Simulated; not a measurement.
# Se on W(100): change of the work function, part 2 of 4

Aim: the work function of W(100) at several coverages of Se (hollow site), and the dipole that each adsorbate carries.

Plane-wave DFT, r2SCAN, built-in PAW (the session's first sound run).

So far, work function, upper face (eV): step 2 (the clean slab) 4.10.

**3. The covered slab, k-mesh 5×5×1, coverage 0.25 ML**

System of this step: W20Se (Se/W(100)). The cell holds 21 atoms: 20 W and 1 Se. Its edges and angles: a = 6.320 Å, b = 6.320 Å, c = 26.115 Å, α = 90.0°, β = 90.0°, γ = 90.0°. Vacuum lies along c.

The clean slab as it ended is repeated in the plane and the adsorbate is set on one face; the cell's size fixes the coverage, and the k-mesh shrinks with it to keep the sampling density about even. Adsorbate and upper layers relax, since the dipole depends on the height.

Input file input.yaml:

```yaml
crystal:
  lattice:
    - [6.32, 0.0, 0.0]
    - [0.0, 6.32, 0.0]
    - [0.0, 0.0, 26.1150939898]
  atoms:
    - { symbol: W, position: [0.0, 0.0, 0.3446282829] }
    - { symbol: W, position: [0.25, 0.25, 0.4051296925] }
    - { symbol: W, position: [0.0, 0.0, 0.4647274005] }
    - { symbol: W, position: [0.25, 0.25, 0.5274257794] }
    - { symbol: W, position: [0.0, 0.0, 0.580975503] }
    - { symbol: W, position: [0.0, 0.5, 0.3446282829] }
    - { symbol: W, position: [0.25, 0.75, 0.4051296925] }
    - { symbol: W, position: [0.0, 0.5, 0.4647274005] }
    - { symbol: W, position: [0.25, 0.75, 0.5274257794] }
    - { symbol: W, position: [0.0, 0.5, 0.580975503] }
    - { symbol: W, position: [0.5, 0.0, 0.3446282829] }
    - { symbol: W, position: [0.75, 0.25, 0.4051296925] }
    - { symbol: W, position: [0.5, 0.0, 0.4647274005] }
    - { symbol: W, position: [0.75, 0.25, 0.5274257794] }
    - { symbol: W, position: [0.5, 0.0, 0.580975503] }
    - { symbol: W, position: [0.5, 0.5, 0.3446282829] }
    - { symbol: W, position: [0.75, 0.75, 0.4051296925] }
    - { symbol: W, position: [0.5, 0.5, 0.4647274005] }
    - { symbol: W, position: [0.75, 0.75, 0.5274257794] }
    - { symbol: W, position: [0.5, 0.5, 0.580975503] }
    - { symbol: Se, position: [0.25, 0.25, 0.6553717171] }
kpoints:
  mp_grid: { grid: [5, 5, 1] }
hamiltonian:
  xc: r2scan
scf:
  occupations: { method: fermi_dirac, width: 0.1 }
  convergence: { dr2_threshold: 1.0e-08 }
efield:
  axis: 3
  dipole_correction: true
  ramp_position: 0.97
  ramp_width: 0.06
relax:
  f_tol: 0.02
  max_steps: 60
  constraints: [{ sites: [0, 1, 5, 6, 10, 11, 15, 16] }]
output:
  bader: true
  dos: { projected: true, e_range: [-8, 4] }
  write_potential: true
  write_density: true
  volumetric_format: npy
  elf: true
```

On the command line:

```console
dft run input.yaml --threads 4 --pin off --max-ram 12288MiB --backend cpu --events-out ev --progress --plain --runs-dir out
```

Numbers of over 12 decimals in the logs are rounded to 6 here.

Log:

```text
[...]
Crystal: 21 atoms, lattice volume = 1043.100 Å³
Basis set: ecut = 500 eV, 26571 PW (Γ), exchange–correlation on 192×192×768 points (64 copies of the dense FFT grid, shifted against one another)
Bands: 178, of which v1, the nominal top of the filled ones, is band 148 counted from 1 (147 counted from 0)
Symmetry: 8 space group operations
[...]
k-points: 6 of 25
[...]
SCF iter   1: F=—  HF=-213404.731060 eV  |F-HF|=—  |Δ(HF+E_count)|=         —  Δρ=7.25e-3  dr2=2.54e0  dr2_τ=9.93e-1  ethr=1.77e-3  p=-0.073 e·Å  D=-1.26e-2 V/Å  ΔV_dip=0.33 eV  dr2_dipole=4.93e-1  V_vac-E_F(+/−)=4.81/4.48 eV  ⟨swp⟩=11.5  Hψ=5602  notcnv=0
[...]
SCF iter  12: F=-213404.866405 eV  HF=-213404.866405 eV  |F-HF|=1.89e-9  |Δ(HF+E_count)|=   2.01e-9  Δρ=3.23e-7  dr2=2.53e-9  dr2_τ=2.50e-10  ethr=3.38e-12  p=-0.103 e·Å  D=-1.78e-2 V/Å  ΔV_dip=0.46 eV  dr2_dipole=1.16e-11  V_vac-E_F(+/−)=4.70/4.23 eV  ⟨swp⟩=11.8  Hψ=7844  notcnv=0
SCF 1 converged in 12 iterations: F = -213404.866405 eV  dr2 = 2.53e-9
[...]
relax step   1: F+E_penalty+E_count = -213404.86640534 eV  Δ(F+E_penalty+E_count) = +0.000e0 eV  max|allowed force component| = 2.357e0 eV/Å  Δτ_max = 0.0000 Å  (12 SCF iters, accepted)
[...]
SCF iter  11: F=-213405.475356 eV  HF=-213405.475356 eV  |F-HF|=2.59e-9  |Δ(HF+E_count)|=   1.68e-8  Δρ=5.34e-7  dr2=6.63e-9  dr2_τ=5.68e-10  ethr=3.38e-12  p=-0.041 e·Å  D=-7.18e-3 V/Å  ΔV_dip=0.19 eV  dr2_dipole=1.67e-11  V_vac-E_F(+/−)=4.42/4.23 eV  ⟨swp⟩=12.8  Hψ=8204  notcnv=0
SCF 2 converged in 11 iterations: F = -213405.475356 eV  dr2 = 6.63e-9
relax step   2: F+E_penalty+E_count = -213405.47535575 eV  Δ(F+E_penalty+E_count) = -6.090e-1 eV  max|allowed force component| = 9.577e-1 eV/Å  Δτ_max = 0.1980 Å  (11 SCF iters, accepted)
[...]
SCF iter  11: F=-213405.557245 eV  HF=-213405.557245 eV  |F-HF|=3.11e-9  |Δ(HF+E_count)|=   1.08e-8  Δρ=4.92e-7  dr2=3.88e-9  dr2_τ=7.02e-10  ethr=3.38e-12  p=-0.021 e·Å  D=-3.66e-3 V/Å  ΔV_dip=0.10 eV  dr2_dipole=1.37e-11  V_vac-E_F(+/−)=4.32/4.22 eV  ⟨swp⟩=12.2  Hψ=8075  notcnv=0
SCF 3 converged in 11 iterations: F = -213405.557245 eV  dr2 = 3.88e-9
relax step   3: F+E_penalty+E_count = -213405.55724511 eV  Δ(F+E_penalty+E_count) = -8.189e-2 eV  max|allowed force component| = 1.013e0 eV/Å  Δτ_max = 0.1951 Å  (11 SCF iters, accepted)
[...]
relax step   4: F+E_penalty+E_count = -213405.61974409 eV  Δ(F+E_penalty+E_count) = -6.250e-2 eV  max|allowed force component| = 2.771e-1 eV/Å  Δτ_max = 0.0814 Å  (9 SCF iters, accepted)
[...]
relax step   5: F+E_penalty+E_count = -213405.64681080 eV  Δ(F+E_penalty+E_count) = -2.707e-2 eV  max|allowed force component| = 1.560e-1 eV/Å  Δτ_max = 0.0746 Å  (10 SCF iters, accepted)
[...]
relax step   6: F+E_penalty+E_count = -213405.66054457 eV  Δ(F+E_penalty+E_count) = -1.373e-2 eV  max|allowed force component| = 4.835e-1 eV/Å  Δτ_max = 0.0686 Å  (11 SCF iters, accepted)
[...]
relax step   7: F+E_penalty+E_count = -213405.66973414 eV  Δ(F+E_penalty+E_count) = -9.190e-3 eV  max|allowed force component| = 1.695e-1 eV/Å  Δτ_max = 0.0277 Å  (9 SCF iters, accepted)
[...]
relax step   8: F+E_penalty+E_count = -213405.67189098 eV  Δ(F+E_penalty+E_count) = -2.157e-3 eV  max|allowed force component| = 2.155e-2 eV/Å  Δτ_max = 0.0121 Å  (8 SCF iters, accepted)
SCF iter   1: F=—  HF=-213405.671477 eV  |F-HF|=—  |Δ(HF+E_count)|=         —  Δρ=6.55e-5  dr2=1.14e-4  dr2_τ=6.61e-4  ethr=2.44e-7  p=-0.071 e·Å  D=-1.24e-2 V/Å  ΔV_dip=0.32 eV  dr2_dipole=8.14e-7  V_vac-E_F(+/−)=4.52/4.20 eV  ⟨swp⟩=2.2  Hψ=1686  notcnv=0
[...]
SCF iter   7: F=-213405.671955 eV  HF=-213405.671955 eV  |F-HF|=5.53e-10  |Δ(HF+E_count)|=   3.78e-9  Δρ=2.68e-7  dr2=2.44e-9  dr2_τ=1.43e-10  ethr=3.38e-12  p=-0.072 e·Å  D=-1.25e-2 V/Å  ΔV_dip=0.33 eV  dr2_dipole=7.59e-10  V_vac-E_F(+/−)=4.52/4.20 eV  ⟨swp⟩=11.3  Hψ=7614  notcnv=0
SCF 9 converged in 7 iterations: F = -213405.671955 eV  dr2 = 2.44e-9
relax step   9: F+E_penalty+E_count = -213405.67195529 eV  Δ(F+E_penalty+E_count) = -6.430e-5 eV  max|allowed force component| = 1.082e-3 eV/Å  Δτ_max = 0.0017 Å  (7 SCF iters, accepted)
NSCF: frozen V_eff on 6 k-points
[...]
SCF iter   2: F=-213405.671955 eV  HF=-213405.671955 eV  |F-HF|=2.91e-11  |Δ(HF+E_count)|=   1.19e-9  Δρ=2.22e-7  dr2=1.30e-9  dr2_τ=1.46e-10  ethr=1.00e-12  p=-0.072 e·Å  D=-1.25e-2 V/Å  ΔV_dip=0.33 eV  dr2_dipole=2.41e-11  V_vac-E_F(+/−)=4.52/4.20 eV  ⟨swp⟩=10.0  Hψ=6678  notcnv=0
SCF 10 converged in 2 iterations: F = -213405.671955 eV  dr2 = 1.30e-9
[...]
SCF converged after 2 iterations
Free energy (F): -213405.671955 eV
[...]
Internal energy: -213405.076901 eV  (E = F + TS)
E sigma→0 (E₀):  -213405.374428 eV
Entropy (-TS):   -0.595054 eV (-28.336 meV/atom)
Fermi energy:    4.141664 eV
Dipole field:    D = -0.012460 V/Å  (p = -0.071828 e·Å, saw-weighted, corrected)
Work function:   Φ+ = 4.5250 eV   Φ− = 4.1996 eV
[...]
--- Forces (eV/Å), atoms counted from 1 ---
  atom   1  W      0.03238882     0.03238882     1.67132511
  atom   2  W     -0.00000000     0.00000000    -1.84576549
  atom   3  W      0.00041135     0.00041135     0.00099950
  atom   4  W      0.00000000    -0.00000000     0.00059655
  atom   5  W     -0.00023611    -0.00023611    -0.00096540
  atom   6  W      0.03238882    -0.03238882     1.67132511
  atom   7  W     -0.00000000     0.00000000    -1.67393791
  atom   8  W      0.00041135    -0.00041135     0.00099950
  atom   9  W      0.00000000     0.00000000    -0.00061996
  atom  10  W     -0.00023611     0.00023611    -0.00096540
  atom  11  W     -0.03238882     0.03238882     1.67132511
  atom  12  W     -0.00000000    -0.00000000    -1.67393791
  atom  13  W     -0.00041135     0.00041135     0.00099950
  atom  14  W     -0.00000000    -0.00000000    -0.00061996
  atom  15  W      0.00023611    -0.00023611    -0.00096540
  atom  16  W     -0.03238882    -0.03238882     1.67132511
  atom  17  W     -0.00000000    -0.00000000    -1.49268821
  atom  18  W     -0.00041135    -0.00041135     0.00099950
  atom  19  W      0.00000000     0.00000000     0.00048833
  atom  20  W      0.00023611     0.00023611    -0.00096540
  atom  21  Se     0.00000000     0.00000000     0.00107541
  max |Σ_I F_I| component: 2.77e-5 eV/Å
--- Band table (eV; the first three rows and the last of 6) ---
  k-point 0: bands = [... 144 lower, 3.9229, 4.1224, 4.1224, 4.2285, 4.2285, 4.3012, 4.3816, 4.4576, ... 26 higher]
  k-point 1: bands = [... 144 lower, 3.7738, 4.0174, 4.1281, 4.2380, 4.3010, 4.4487, 4.4716, 4.7884, ... 26 higher]
  k-point 2: bands = [... 144 lower, 3.5749, 3.6485, 3.9660, 4.1634, 4.4813, 4.5063, 4.6247, 4.7115, ... 26 higher]
  k-point 5: bands = [... 144 lower, 3.8011, 3.8530, 3.8845, 3.9224, 3.9278, 3.9854, 4.1124, 4.2093, ... 26 higher]
--- Relaxed structure (9 steps of the walk, 9 accepted, 0 SCFs on fresh bases) ---
  F+E_penalty+E_count = -213405.67195529 eV   max|allowed force component| = 1.082e-3 eV/Å
  atoms:
    - { symbol: W, position: [0.0, 0.0, 0.3446282829] }
    - { symbol: W, position: [0.250000, 0.250000, 0.4051296925] }
    - { symbol: W, position: [-0.00343822, -0.00343822, 0.465260] }
    - { symbol: W, position: [0.250000, 0.250000, 0.521895] }
    - { symbol: W, position: [0.020954, 0.020954, 0.582943] }
    - { symbol: W, position: [0.0, 0.500000, 0.3446282829] }
    - { symbol: W, position: [0.250000, 0.75, 0.4051296925] }
    - { symbol: W, position: [-0.00343822, 0.503438, 0.465260] }
    - { symbol: W, position: [0.250000, 0.75, 0.527004] }
    - { symbol: W, position: [0.020954, 0.479046, 0.582943] }
    - { symbol: W, position: [0.500000, 0.0, 0.3446282829] }
    - { symbol: W, position: [0.75, 0.250000, 0.4051296925] }
    - { symbol: W, position: [0.503438, -0.00343822, 0.465260] }
    - { symbol: W, position: [0.75, 0.250000, 0.527004] }
    - { symbol: W, position: [0.479046, 0.020954, 0.582943] }
    - { symbol: W, position: [0.500000, 0.500000, 0.3446282829] }
    - { symbol: W, position: [0.75, 0.75, 0.4051296925] }
    - { symbol: W, position: [0.503438, 0.503438, 0.465260] }
    - { symbol: W, position: [0.75, 0.75, 0.529921] }
    - { symbol: W, position: [0.479046, 0.479046, 0.582943] }
    - { symbol: Se, position: [0.250000, 0.250000, 0.648520] }
--- Bader charges: 21 sites ---
  site symbol  charge [e]  shift [e]
     0      W     -0.1044     0.0000
     1      W      0.0849     0.0000
     2      W      0.0678     0.0000
     3      W      0.1701     0.0001
     4      W      0.1237     0.0002
     5      W     -0.1044     0.0000
     6      W      0.0658     0.0000
     7      W      0.0678     0.0000
     8      W      0.0484     0.0000
     9      W      0.1237     0.0002
    10      W     -0.1044     0.0000
    11      W      0.0658     0.0000
    12      W      0.0678     0.0000
    13      W      0.0484     0.0000
    14      W      0.1237     0.0002
    15      W     -0.1044     0.0000
    16      W      0.0754     0.0000
    17      W      0.0679     0.0000
    18      W     -0.0453     0.0000
    19      W      0.1237     0.0002
    20     Se     -0.8621     0.0007
  estimated error of the sums over rays = 1.2e-3 e
```

Run time: 11 min. Hardware: 4 threads of Arm Neoverse V2, shared host; peak memory 6.5 GiB.

Step by step:

| step | energy less that of the first step (eV) | largest force component (eV/Å) |
| --- | --- | --- |
| 1 | 0.0000 | 2.3567 |
| 2 | -0.6090 | 0.9577 |
| 3 | -0.6908 | 1.0132 |
| 4 | -0.7533 | 0.2771 |
| 5 | -0.7804 | 0.1560 |
| 6 | -0.7941 | 0.4835 |
| 7 | -0.8033 | 0.1695 |
| 8 | -0.8055 | 0.0216 |
| 9 | -0.8055 | 0.0011 |

Forces are held to the 8 operations that the run works with; a distortion that breaks them can't arise in this run.

The atoms that moved most (Å):

| atom | dx | dy | dz | length |
| --- | --- | --- | --- | --- |
| W5 | 0.132 | 0.132 | 0.051 | 0.194 |
| W10 | 0.132 | -0.132 | 0.051 | 0.194 |
| W15 | -0.132 | 0.132 | 0.051 | 0.194 |
| W20 | -0.132 | -0.132 | 0.051 | 0.194 |
| Se21 | 0.000 | 0.000 | -0.179 | 0.179 |
| W4 | 0.000 | 0.000 | -0.144 | 0.144 |
| W19 | 0.000 | 0.000 | 0.065 | 0.065 |
| W18 | 0.022 | 0.022 | 0.014 | 0.034 |

Final coordinates:

```xyz
21
Lattice="6.3200 0.0000 0.0000 0.0000 6.3200 0.0000 0.0000 0.0000 26.1151" Properties=species:S:1:pos:R:3
W     0.0000    0.0000    9.0000
W     1.5800    1.5800   10.5800
W    -0.0217   -0.0217   12.1503
W     1.5800    1.5800   13.6293
W     0.1324    0.1324   15.2236
W     0.0000    3.1600    9.0000
W     1.5800    4.7400   10.5800
W    -0.0217    3.1817   12.1503
W     1.5800    4.7400   13.7628
W     0.1324    3.0276   15.2236
W     3.1600    0.0000    9.0000
W     4.7400    1.5800   10.5800
W     3.1817   -0.0217   12.1503
W     4.7400    1.5800   13.7628
W     3.0276    0.1324   15.2236
W     3.1600    3.1600    9.0000
W     4.7400    4.7400   10.5800
W     3.1817    3.1817   12.1503
W     4.7400    4.7400   13.8389
W     3.0276    3.0276   15.2236
Se    1.5800    1.5800   16.9362
```

Numbers from this step:

```yaml
energy_at_zero_smearing: -213405.3744 eV
work_function_upper_face: 4.525 eV
work_function_lower_face: 4.200 eV
dipole_along_the_normal: -0.07183 e·Å
step_between_the_vacuum_levels: 0.3254 eV
```

Running mean over 1.58 Å of the planar mean; the ramp of the sawtooth is left out. The electron's electrostatic potential energy less the Fermi level by z:

| z (Å) | electron's electrostatic potential energy less the Fermi level (eV) |
| --- | --- |
| 3.0 | 4.20 |
| 3.5 | 4.20 |
| 4.0 | 4.20 |
| 4.5 | 4.20 |
| 5.0 | 4.19 |
| 5.5 | 4.17 |
| 6.0 | 4.11 |
| 6.5 | 3.92 |
| 7.0 | 3.37 |
| 7.5 | 1.68 |
| 8.0 | -2.53 |
| 8.5 | -7.86 |
| 9.0 | -11.1 |
| 9.5 | -12.0 |
| 10.0 | -12.2 |
| 10.5 | -12.4 |
| 11.0 | -12.6 |
| 11.5 | -12.6 |
| 12.0 | -12.6 |
| 12.5 | -12.4 |
| 13.0 | -12.3 |
| 13.5 | -12.4 |
| 14.0 | -12.9 |
| 14.5 | -13.2 |
| 15.0 | -12.6 |
| 15.5 | -10.3 |
| 16.0 | -5.86 |
| 16.5 | -1.27 |
| 17.0 | 1.24 |
| 17.5 | 2.58 |
| 18.0 | 3.54 |
| 18.5 | 4.22 |
| 19.0 | 4.46 |
| 19.5 | 4.51 |
| 20.0 | 4.52 |
| 20.5 | 4.52 |
| 21.0 | 4.52 |
| 21.5 | 4.52 |
| 22.0 | 4.52 |
| 22.5 | 4.52 |
| 23.0 | 4.52 |

The density of states has structure finer than the step of the table below, so its rows give means over 0.5 eV, whole bins alone (the curve runs from -8 to 1.98 eV). Peaks (eV: height): -4.24: 39.4, -2.98: 40.6, -2.68: 39.9, -2.56: 38.6, -2.17: 37.9, 1.59: 75.7, 1.83: 41.9.

Density of states against energy, zero at the Fermi level; means over each step:

energy (eV), density of states (states/eV a cell) and a bar:
```
     -7.5        1.2 
     -7.0        3.3 ##
     -6.5        4.6 ####
     -6.0        9.4 ##########
     -5.5       15.3 #################
     -5.0       16.5 ##################
     -4.5       18.2 ####################
     -4.0       18.5 ####################
     -3.5       16.6 ##################
     -3.0       22.7 #########################
     -2.5       26.9 ##############################
     -2.0       22.6 #########################
     -1.5       20.7 #######################
     -1.0       14.2 ###############
     -0.5       19.4 #####################
      0.0       16.7 ##################
      0.5       15.3 #################
      1.0       17.5 ###################
      1.5       24.1 ###########################
```

Projected DOS per atom over height of the atomic layer and energy from the Fermi level. Layers: W4 W4 W4 W4 W4 Se from below.

Ten even steps from '_' (0.01 states/eV) to '@' (2.07 states/eV), each cell a mean:
```
##++======__
**----::++__
++::--..++__
++..::..++__
@@..::__==__
@@--..--**..
==::..::==::
++--==--++..
++==++==++::
**++++****--
++++++++--::
==##**##--==
..----====**
++##====--..
--------::--
..--++==--@@
..--==----**
__::--::....
__......____
____________
____________
____________
```
Columns: height of the atomic layer (Å) from 9 to 16.9 (not evenly spaced); rows upwards: energy from the Fermi level (eV) from -7.96 to 1.95.

Electrostatic potential energy in the ca plane at fractional y = 0.250, with atoms of W and Se within 0.2 Å of it. With pseudopotentials it is smooth inside the atoms' cores, unlike the true potential.

Values in eV, 9 rows by 16 columns, each cell a mean:
```
  6   5  -5   1   5  -3  -1   5   7   8   9   9   9   9   9   9
  8  -1 -46 -21   2 -40 -31   6   8   9   9   9   9   9   9   9
  8  -3 -52 -25   1 -45 -36   5   8   9   9   9   9   9   9   9
  7   4 -12  -2   4 -10  -6   5   7   8   9   9   9   9   9   9
  6   5   3   4   5   3   4   3   5   7   8   9   9   9   9   9
  7   2 -25  -8   2 -24 -10   4  -6  -7   7   9   9   9   9   9
  9  -4 -55 -29  -3 -53 -32   4 -10  -9   5   9   9   9   9   9
  8   1 -35 -14   1 -34 -16   4  -8 -10   7   9   9   9   9   9
  6   5   1   4   5   1   3   3   4   5   8   9   9   9   9   9
```
Columns run along c (16.0 Å, from fractional 0.31 to 0.92 of the cell; values clipped at the 3rd and 97th percentile), rows up along a (6.3 Å). Atoms in or near the plane, at fractional coordinates: W at (0.41, 0.25), W at (0.52, 0.25), W at (0.41, 0.75), W at (0.53, 0.75), Se at (0.65, 0.25).

ELF in the ca plane at fractional y = 0.250, with atoms of W and Se within 0.2 Å of it. It is the smooth field of the valence electrons, not physical close to the nuclei.

Ten even steps from '0' (0.00) to '9' (0.87), each cell a mean:
```
44455432345555422456554332211000000000000000
44554322234554222245654321000000000000000000
34543477743542577633554321000000000000000000
34431562651432652742454321000000000000000000
34431562651432652742454321000000000000000000
34543477743542576633554321000000000000000000
44554322234554222245654321000000000000000000
44455432355555422456554332211000000000000000
44455543455555434555444566543210000000000000
44555321235554211355445788886421000000000000
44553355533543455334347888998641000000000000
34532575752433756622347745899852000000000000
34431651551424623721246522899852100000000000
34542575752433766623347755899852000000000000
44554355434543455344347888998641000000000000
44555321235554211355445788876421000000000000
44455543455555434555444556543210000000000000
```
Columns run along c (16.0 Å, from fractional 0.31 to 0.92 of the cell), rows up along a (6.3 Å). Atoms in or near the plane, at fractional coordinates: W at (0.41, 0.25), W at (0.52, 0.25), W at (0.41, 0.75), W at (0.53, 0.75), Se at (0.65, 0.25).

Valence density in the ca plane at fractional y = 0.250, with atoms of W and Se within 0.2 Å of it. It is the smooth field of the valence electrons, not physical close to the nuclei.

Ten steps, logarithmic in the rise over the least value, from '0' (0 e/Å³) to '9' (28 e/Å³), each cell a mean:
```
00111111111111111111111000000000000000000000
00111223221111233221110000000000000000000000
00011355531112455531100000000000000000000000
00012466642112566631100000000000000000000000
00012466642112566631100000000000000000000000
00011355531112455431100000000000000000000000
00111223221111223221110000000000000000000000
00111111111111111111111000000000000000000000
00111111111111111111111110000000000000000000
00111112111111122111111121100000000000000000
00111244421112344321112244210000000000000000
00011466642113566521112588521000000000000000
00012466642113666531112699621000000000000000
00011466542113566521112588521000000000000000
00111244421112344321112233210000000000000000
00111111111111112111111111100000000000000000
00111111111111111111111100000000000000000000
```
Columns run along c (16.0 Å, from fractional 0.31 to 0.92 of the cell), rows up along a (6.3 Å). Atoms in or near the plane, at fractional coordinates: W at (0.41, 0.25), W at (0.52, 0.25), W at (0.41, 0.75), W at (0.53, 0.75), Se at (0.65, 0.25).

The relaxation took 9 steps and lowered the energy by 0.81 eV; the largest force on the free atoms ends at 0.0011 eV/Å.

By hand: a sheet of dipoles makes a step −p/(ε₀A) in the electron's potential. With e/ε₀ = 180.95 V·Å, p = -0.07183 e·Å and A = 39.94 Å², that is −180.95 × (-0.07183) / 39.94 = +0.325 eV, and the two vacuum levels of the run differ by +0.325 eV.

The covered face has 4.52 eV, +0.43 eV against the clean one; the bare back face has moved by -0.03 eV, a measure of how thin the slab is.

(Part 2 of 4 ends here.)

[Logs are printed without paths, hosts, clocks, repeated set-up lines and the standing remarks that a program may print on its own settings, such as how far it seeks lower states.]

[Hosts, paths, dates, database ids (printed as entryN), source tags and the programs' standing remarks are cut or masked in the printed files.]

[Maps of the electrostatic potential energy from the program leave out the sawtooth potential of an applied field or a dipole correction, so their vacuum need not be flat; planar profiles and work functions include it.]

[The density of states shown here was stored with 400 of the rows of the run's finer table, so its peaks can read low, often by over a quarter, or be missed, and its means over a window can be off by a tenth or more.]
